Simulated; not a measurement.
# Be4Bi2O (built on the sites of a database entry of Ca4Bi2O), mode at Γ of 442.0i cm⁻¹, pattern of space group no. 44: energy from the parent against largest atomic shift, fitted and tested on a withheld row

System: Be4Bi2O (built on the sites of a database entry of Ca4Bi2O), mode at Γ of 442.0i cm⁻¹, pattern of space group no. 44, 4 Be, 2 Bi and 1 O in the cell. Cell as run: a = 6.664, b = 6.664, c = 6.664 Å, angles 143.7, 143.7, 52.3°, 7 atoms. From the study “What Be4Bi2O (built on the sites of a database entry of Ca4Bi2O) distorts into”.

Method: DFT PBEsol, scalar-relativistic, plane waves, PAW. Settings shared by all rows: cutoff 420 eV, 12×12×12 k-mesh, Methfessel-Paxton occupations, smearing width 0.2 eV. Of the 5 patterns followed to their end from this parent, this one ends 79.8 meV/atom above the lowest, P2_1/m. Another end point lies within 1 meV/atom; how such a difference moves with mesh and cutoff was not tested. Each path keeps the symmetry of its pattern, so a lower phase may lie along a pattern not tried. The q mesh stands for a supercell only 8.3 Å across, so branches between the solved wavevectors are rough. Spin-orbit coupling is left out, which can matter for the heavy elements here. A phonon run warned that its eigensolver left some bands unconverged in a pass. The starting cell was built on a prototype and not taken from a measurement, so the phase need not exist.

The table, with one value held back:

```
largest atomic shift (Å)  energy from the parent (meV/atom)
                       0                                0.0
                    0.04                               -1.4
                    0.08                               -5.6
                    0.14                              -15.7
                    0.22                              -31.5
                    0.32                                  ?
                    0.45                               68.2
```

Fit the rows given and predict the energy from the parent at largest atomic shift = 0.32 Å.

**Law.** Measured from the parent, where it is zero, the energy is expanded in even powers of the amplitude, as for a mode whose two signs are alike. In symbols, E = c2 u² + c4 u⁴ + c6 u⁶, with energy from the parent in meV/atom.

**Fit.** Least squares on 5 rows gives c2 = -898.958, c4 = 4821.8 and c6 = 6324.23.

```
largest atomic shift (Å)  computed     fit  computed − fit
                    0.04      -1.4   -1.43            0.03
                    0.08      -5.6   -5.55           -0.05
                    0.14     -15.7  -15.72            0.02
                    0.22     -31.5  -31.50            0.00
                    0.45      68.2   68.20            0.00
```

The quadratic term is negative, so the parent is unstable along this mode; the fit's minimum lies at u = 0.284 Å, 37.8 meV/atom down.

**Prediction.** At largest atomic shift = 0.32 Å the law predicts -34.70 meV/atom. The computed value is -35.6 meV/atom, 0.90 below the prediction (2.6 % of it). The row lies between fitted rows, so this is an interpolation. The miss is 36 times the rms residual of the fit, 0.03.

Wall times in the study that this comes from, which may hold more runs than are used here (PBEsol, Be4Bi2O, cutoff 420 eV), all on 8 threads of AMD EPYC 7R43 (Zen 3), shared host:

| run | atoms | k-mesh | q-mesh | runs | wall time |
| --- | --- | --- | --- | --- | --- |
| SCF | 7 | 8×8×8 | – | 1 | 2.2 s |
| cell relaxation | 7 | 8×8×8 | – | 1 | 14 s |
| cell relaxation | 7 | 12×12×12 | – | 2 | 18 to 20 s each |
| DFPT phonons | 7 | 12×12×12 | – | 1 | 2.1 min |
| DFPT phonons | 7 | 12×12×12 | 2×2×2 | 1 | 13 min |
| SCF | 14 | 8×8×4 | – | 21 | 4 to 12 s each |
| cell relaxation | 14 | 8×8×4 | – | 3 | 1.9 to 3.3 min each |
| SCF | 7 | 12×12×12 | – | 7 | 3.1 to 8.1 s each |

[Logs are printed without paths, hosts, clocks, repeated set-up lines and the standing remarks that a program may print on its own settings, such as how far it seeks lower states.]

[Hosts, paths, dates, database ids (printed as entryN), source tags and the programs' standing remarks are cut or masked in the printed files.]
